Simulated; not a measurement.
# YC (built on the sites of a database entry of ScC): from the cell to its phonons, part 3 of 3

Aim: the vibrations of YC (built on the sites of a database entry of ScC), their spectra, and whether the structure is stable.

DFT PBEsol, scalar-relativistic, plane waves, PseudoDojo norm-conserving pseudopotentials.

So far. Step 3 (Relaxing to small forces for the phonons): The forces vanish by symmetry and the pressure is 0.000 GPa, within the tolerances set. The cell now holds 15.93 Å³/atom. Step 4 (Linear response at the zone centre): Before it was imposed, the acoustic sum rule was missed by 2.3e-4 eV/Å². Small misses are needed for a sound result but don't prove that mesh and cutoff are converged. The lowest optical mode is real, 358 cm⁻¹. The relaxed cell has a = 5.033 Å (conventional setting).

The structure was built from a prototype and need not be the compound's stable phase.

### 5. Phonons on a q mesh (continued)

Second derivatives of the energy by pair, one row for each kind of neighbour of each atom listed. Each entry sums the pair over the periodic images of the supercell that the q mesh stands for, and in a polar crystal it holds the long-range dipole part too. Force constants by pair, by row:

```
atom  neighbour  distance (Å)  third of the trace (eV/Å²)  along the pair's line (eV/Å²)
  Y1     itself             0                       10.33                              –
  Y1          C         2.516                     -0.6502                         -1.324
  Y1          Y         3.559                     -0.4825                         -1.477
  Y1          C         4.358                      0.0719                         0.2684
  Y1          Y         5.033                      0.0132                         0.1127
  Y1          C         5.627                      -0.058                         -0.116
  Y1          Y         6.164                     -0.0162                        -0.1091
  Y1          Y         7.117                      0.0651                         0.1414
  C2     itself             0                       4.797                              –
  C2          Y         2.516                     -0.6502                         -1.324
  C2          C         3.559                     -0.0494                        -0.6279
  C2          Y         4.358                      0.0719                         0.2684
  C2          C         5.033                     -0.1127                        -0.0703
  C2          Y         5.627                      -0.058                         -0.116
  C2          C         6.164                     -0.0011                         -0.033
  C2          C         7.117                      0.0835                         0.2192
```

Harmonic thermodynamic functions per atom, from the density of states. Interpolated from a 4×4×4 q mesh. Thermodynamic functions, by row:

```
T (K)  F_vib (meV/atom)  S (J/mol-atom/K)  C_V (J/mol-atom/K)
    0             45.93                 0                   0
   50             45.78             1.113               3.138
  100             44.12             5.649               10.66
  200             32.73              16.1               19.02
  300             11.52             24.46               21.95
  400            -17.34             30.97               23.18
  500            -52.25             36.21               23.79
  600            -92.11             40.58               24.13
  700            -136.2             44.32               24.34
  800            -183.8             47.58               24.48
  900            -234.7             50.47               24.57
 1000            -288.3             53.06               24.64
```

Harmonic mean-square displacement, third of the trace. Interpolated from a 4×4×4 q mesh. Mean square displacements, by row:

```
T (K)  Y1 U_eq (Å²)  C2 U_eq (Å²)
    0       0.00124       0.00467
  100       0.00183       0.00525
  300        0.0044       0.00913
  600       0.00858       0.01666
```

Symmetry leaves 8 wavevectors to solve. The lowest mode among them, the acoustic zeros apart, lies at q = (0, 0.25, 0.25) and is real, 104 cm⁻¹.

### 6. Isotope substitution

An isotope changes the mass and not the force constants, so no new electronic calculation is needed; the shifts show which modes move this element.

The same force constants with the mass of C changed from 12.011 to 13.003 u (phonopy, no LO-TO term). Both lists are sorted by frequency; levels can cross, so a row need not hold one and the same mode. Modes under 3 cm⁻¹ are left out. Isotope shifts, by row:

```
          q  rank  natural mass (cm⁻¹)  changed mass (cm⁻¹)
      0 0 0     4                  358                345.8
      0 0 0     5                  358                345.8
      0 0 0     6                  358                345.8
   0 0 0.25     1                106.9                106.5
   0 0 0.25     2                106.9                106.5
   0 0 0.25     3                167.4                167.1
   0 0 0.25     4                276.6                266.9
   0 0 0.25     5                276.6                266.9
   0 0 0.25     6                359.8                346.5
   0 0 -0.5     1                159.7                159.7
   0 0 -0.5     2                159.7                159.7
   0 0 -0.5     3                  214                  214
   0 0 -0.5     4                323.9                311.3
   0 0 -0.5     5                323.9                311.3
   0 0 -0.5     6                455.7                437.9
0 0.25 0.25     1                104.1                103.6
0 0.25 0.25     2                104.1                103.6
0 0.25 0.25     3                180.7                180.6
0 0.25 0.25     4                336.2                323.7
0 0.25 0.25     5                336.2                324.6
0 0.25 0.25     6                336.7                324.6
```

A mode of this element alone would shift by -3.89 %. The highest zone-centre frequency without the field goes from 358.0 to 345.8 cm⁻¹ (-3.4 %). The product of the frequency ratios over all optical modes at Γ is 0.901; the product rule, (m/m′)^(3k/2) (M′/M)^(3/2) with k = 1 such atoms and M the mass of the cell, gives 0.901.

### 7. Summary of results

```yaml
space_group_after_relaxation_within_0p01_a: Fm-3m
volume_per_atom: 15.9 Å³
electronic_character: no gap on this mesh
highest_optical_mode_at_the_zone_centre_no_lo_to_term: 358 cm⁻¹
lowest_optical_zone_centre_mode: 358 cm⁻¹
lowest_mode_on_the_q_mesh_acoustic_modes_at_gamma_apart: 104 cm⁻¹
highest_frequency_on_the_path_or_at_a_solved_wavevector: 456 cm⁻¹
zero_point_energy_per_atom: 45.9 meV
heat_capacity_at_300_k: 22.0 J/(mol atoms K)
vibrational_entropy_at_300_k: 24.5 J/(mol atoms K)
debye_temperature_second_moment: 492 K
imaginary_modes_on_the_4x4x4_q_mesh: none
```

In words: The structure is a minimum as far as tested: no mode is imaginary at the 8 irreducible wavevectors of the 4×4×4 mesh, and the softest away from the acoustic zeros lies at 104 cm⁻¹. The optical modes at Γ form one degenerate level at 358 cm⁻¹. The highest mode in this list at Γ, 358.0 cm⁻¹, is mostly motion of C (88 % of the kinetic energy). With no gap, or one that is small against the smearing, the frequencies hang on the k mesh and the smearing, most of all near Kohn anomalies. The phonon runs are without spin polarisation, although the cell has an odd electron count. A phonon run warned that its eigensolver left some bands unconverged in a pass. The starting cell was built on a prototype and not taken from a measurement, so the phase need not exist. These are harmonic frequencies at zero temperature: anharmonic shifts, linewidths and thermal expansion are left out.

Measured cost of this study's runs, whether or not they are used above (PBEsol, YC, 2 atoms, cutoff 1115.7 eV), all on 4 threads of Arm Neoverse N1, shared host:

| run | k-mesh | q-mesh | runs | wall time |
| --- | --- | --- | --- | --- |
| SCF | 6×6×6 | – | 1 | 2.1 s |
| cell relaxation | 12×12×12 | – | 2 | 20 to 30 s each |
| DFPT phonons | 12×12×12 | – | 1 | 40 s |
| DFPT phonons | 12×12×12 | 4×4×4 | 1 | 11 min |

[Logs are printed without paths, hosts, clocks, repeated set-up lines and the standing remarks that a program may print on its own settings, such as how far it seeks lower states.]

[Hosts, paths, dates, database ids (printed as entryN), source tags and the programs' standing remarks are cut or masked in the printed files.]
